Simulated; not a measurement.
# Simulated STM of Ir(110)-(1x2) missing row, part 3 of 3

Aim: Tersoff-Hamann images and vacuum spectra of Ir(110)-(1x2) missing row.

Plane-wave DFT, PBE-D3(BJ), built-in PAW (the session's first sound run).

So far, work function, upper face (eV): step 2 (relaxing the slab) 5.11; step 3 (band densities for the images) 5.10.

### 4. A changed input

Level of this step: plane-wave DFT, PBE-D3(BJ), built-in PAW; Tersoff-Hamann images.

A run with a changed input: it repeats the earlier run that gave the images with kpoints.mp_grid.grid from [8, 22, 1] to [2, 6, 1]; its output block differs too.

input.yaml reads:

```yaml
crystal:
  lattice:
    - [7.68, 0.0, 0.0]
    - [0.0, 2.7152900398, 0.0]
    - [0.0, 0.0, 22.4305800795]
  atoms:
    - { symbol: Ir, position: [0.0, 0.0, 0.3789469541] }
    - { symbol: Ir, position: [0.5, 0.0, 0.3789469541] }
    - { symbol: Ir, position: [0.25, 0.5, 0.4394734771] }
    - { symbol: Ir, position: [0.75, 0.5, 0.4394734771] }
    - { symbol: Ir, position: [0.0, 0.0, 0.4961805247] }
    - { symbol: Ir, position: [0.5, 0.0, 0.5008447307] }
    - { symbol: Ir, position: [0.2488896091, 0.5, 0.5593620867] }
    - { symbol: Ir, position: [0.7511103909, 0.5, 0.5593620867] }
    - { symbol: Ir, position: [0.0, 0.0, 0.6128283344] }
kpoints:
  mp_grid: { grid: [2, 6, 1] }
hamiltonian:
  xc: pbe
  dispersion: d3bj
scf:
  occupations: { method: fermi_dirac, width: 0.05 }
  convergence: { dr2_threshold: 1.0e-09 }
  n_extra_bands: 20
efield:
  axis: 3
  dipole_correction: true
  ramp_position: 0.97
  ramp_width: 0.06
output:
  band_densities: [{ e_range: [-0.4, 0] }, { e_range: [0, 0.4] }]
  write_potential: true
  write_density: true
  volumetric_format: npy
```

Command:

```sh
> dft run input.yaml --threads 4 --pin off --max-ram 6144MiB --backend cpu --events-out ev --progress --plain --runs-dir out
```

Numbers of over 12 decimals in the logs are rounded to 6 here.

What it wrote:

```text
[...]
Crystal: 9 atoms, lattice volume = 467.754 Å³
Basis set: ecut = 420 eV, 9199 PW (Γ)
Bands: 97, of which v1, the nominal top of the filled ones, is band 77 counted from 1 (76 counted from 0)
Symmetry: 4 space group operations
[...]
k-points: 8 of 12
[...]
SCF iter   1: F=—  HF=-107414.074075 eV  |F-HF|=—  |Δ(HF+E_count)|=         —  Δρ=9.26e-3  dr2=2.74e0  ethr=1.77e-3  p=-0.029 e·Å  D=-1.11e-2 V/Å  ΔV_dip=0.25 eV  dr2_dipole=7.05e-1  V_vac-E_F(+/−)=4.98/4.73 eV  ⟨swp⟩=9.4  Hψ=3464  notcnv=0  defer=31
[...]
SCF iter  12: F=-107414.034168 eV  HF=-107414.034168 eV  |F-HF|=4.66e-10  |Δ(HF+E_count)|=   4.71e-9  Δρ=1.45e-7  dr2=1.54e-10  ethr=1.00e-12  p=-0.026 e·Å  D=-1.01e-2 V/Å  ΔV_dip=0.23 eV  dr2_dipole=1.05e-11  V_vac-E_F(+/−)=5.09/4.86 eV  ⟨swp⟩=16.2  Hψ=2560  notcnv=0
SCF 1 converged in 12 iterations: F = -107414.034168 eV  dr2 = 1.54e-10
[...]
SCF converged after 12 iterations
Free energy (F): -107414.034168 eV
[...]
Internal energy: -107413.903829 eV  (E = F + TS)
E sigma→0 (E₀):  -107413.968998 eV
Entropy (-TS):   -0.130339 eV (-14.482 meV/atom)
Fermi energy:    3.346931 eV
Dipole field:    D = -0.010113 V/Å  (p = -0.026141 e·Å, saw-weighted, corrected)
Work function:   Φ+ = 5.0894 eV   Φ− = 4.8626 eV
[...]
--- Band table (eV; the first three rows and the last of 8) ---
  k-point 0: bands = [... 73 lower, 2.6472, 2.7576, 3.1848, 3.2675, 3.3945, 3.4935, 3.5667, 3.7643, ... 16 higher]
  k-point 1: bands = [... 73 lower, 2.5418, 2.6337, 2.7802, 2.9161, 3.0984, 3.1960, 3.4712, 3.5473, ... 16 higher]
  k-point 2: bands = [... 73 lower, 3.0624, 3.1352, 3.3046, 3.4053, 3.5194, 3.6972, 3.7787, 3.8897, ... 16 higher]
  k-point 7: bands = [... 73 lower, 3.4003, 3.5939, 3.6490, 4.2438, 4.4200, 4.4479, 4.5662, 4.7354, ... 16 higher]
--- Band densities, each state counted as filled ---
  window                                       electrons  max residual (eV)  cut levels
  e_range: [-0.4, 0]                            5.000000             3.4e-6           0
  e_range: [0, 0.4]                             6.166667             3.9e-5           0
```

Wall time 6.1 s (4 threads of Intel Xeon 6975P-C (Granite Rapids), shared host); peak memory 1.3 GiB; 22 s of CPU time.

```
                                    quantity  this run  earlier run  difference
              work function, upper face (eV)     5.089        5.102      -0.012
              work function, lower face (eV)     4.863        4.861      0.0017
               dipole along the normal (e·Å)  -0.02614     -0.02774      0.0016
              decay constant at -0.4 V (Å⁻¹)     1.231        1.250      -0.019
corrugation at -0.4 V, setpoint from 3 Å (Å)     1.542        1.596      -0.054
              decay constant at +0.4 V (Å⁻¹)     1.153        1.158     -0.0049
```

What moves beyond 0.01 in its unit (for the dipole 0.5 % and 5e-5 e·Å, for corrugations under 0.1 Å a tenth of their size): dipole along the normal (+0.00159 e·Å), corrugation at -0.4 V, setpoint from 3 Å (-0.054 Å), decay constant at -0.4 V (-0.0188 Å⁻¹) and work function, upper face (-0.0122 eV).

The change shows in the results, which are not taken further.

### 5. A changed input

An input spoilt on purpose, to show how the run answers: it repeats the earlier run that gave the images with scf.occupations from method: fermi_dirac, width: 0.05 removed, and scf.max_iter set to 50; its output block differs too.

Changes to input.yaml since step 4:

```diff
@@ -16,3 +16,3 @@
 kpoints:
-  mp_grid: { grid: [2, 6, 1] }
+  mp_grid: { grid: [8, 22, 1] }
 hamiltonian:
@@ -21,5 +21,5 @@
 scf:
-  occupations: { method: fermi_dirac, width: 0.05 }
   convergence: { dr2_threshold: 1.0e-09 }
   n_extra_bands: 20
+  max_iter: 50
 efield:
```

What it wrote:

```text
Error: YAML parse error: `scf.occupations.method` is required: fixed only where the cell keeps a band gap throughout the run, explicit beside scf.occupations.values (under evaluate: without them), else a smearing such as fermi_dirac (scf.occupations.width is optional; its entry in the input reference gives the default)
```

It took 0.02 s on 4 threads; peak memory 0.028 GiB.

The input was rejected at the start.

The program's message: “Error: YAML parse error: `scf.occupations.method` is required: fixed only where the cell keeps a band gap throughout the run, explicit beside scf.occupations.values (under evaluate: without them), els …”

The fault put into the input: no occupation method.

### 6. What came out

| Item | Value |
| --- | --- |
| work function | 5.10 eV |
| filled states, sample bias -0.05 V, setpoint the mean density at 3 Å | corrugation 1.3 Å, highest 0.8 Å off the nearest upper atom (Ir) |
| filled states, sample bias -0.05 V, setpoint the mean density at 5 Å | corrugation 0.83 Å, highest 0.7 Å off the nearest upper atom (Ir) |
| filled states, sample bias -0.4 V, setpoint the mean density at 3 Å | corrugation 1.6 Å, highest over Ir |
| filled states, sample bias -0.4 V, setpoint the mean density at 5 Å | corrugation 1.1 Å, highest over Ir |
| filled states, sample bias -1.2 V, setpoint the mean density at 3 Å | corrugation 1.6 Å, highest over Ir |
| filled states, sample bias -1.2 V, setpoint the mean density at 5 Å | corrugation 1.0 Å, highest over Ir |
| empty states, sample bias +0.05 V, setpoint the mean density at 3 Å | corrugation 1.5 Å, highest 1.4 Å off the nearest upper atom (Ir) |
| empty states, sample bias +0.05 V, setpoint the mean density at 5 Å | corrugation 0.80 Å, highest 1.4 Å off the nearest upper atom (Ir) |
| empty states, sample bias +0.4 V, setpoint the mean density at 5 Å | corrugation 1.3 Å, highest over Ir |
| empty states, sample bias +1.2 V, setpoint the mean density at 3 Å | corrugation 1.8 Å, highest over Ir |
| empty states, sample bias +1.2 V, setpoint the mean density at 5 Å | corrugation 1.1 Å, highest over Ir |

**Reading.** The bright spots lie over a point to the side of Ir or, by bias and height, over Ir in the filled states and over a site between the upper atoms or, by bias and height, over Ir in the empty states, with corrugations from 0.80 to 1.8 Å. Between 3 and 5 Å the density falls as exp(−2κz) with κ from 1.16 to 1.32 Å⁻¹, so the current drops by a factor of 10 to 14 per ångström. Windows of 0.1 eV or less hold few states of the mesh, so their images are sensitive to sampling. The Tersoff-Hamann model takes an s-wave tip and leaves out forces between tip and sample. The in-plane cell was held at the value typed in, not relaxed. Spin-orbit coupling is left out, which matters for the bands of elements this heavy.

[Logs are printed without paths, hosts, clocks, repeated set-up lines and the standing remarks that a program may print on its own settings, such as how far it seeks lower states.]

[Hosts, paths, dates, database ids (printed as entryN), source tags and the programs' standing remarks are cut or masked in the printed files.]
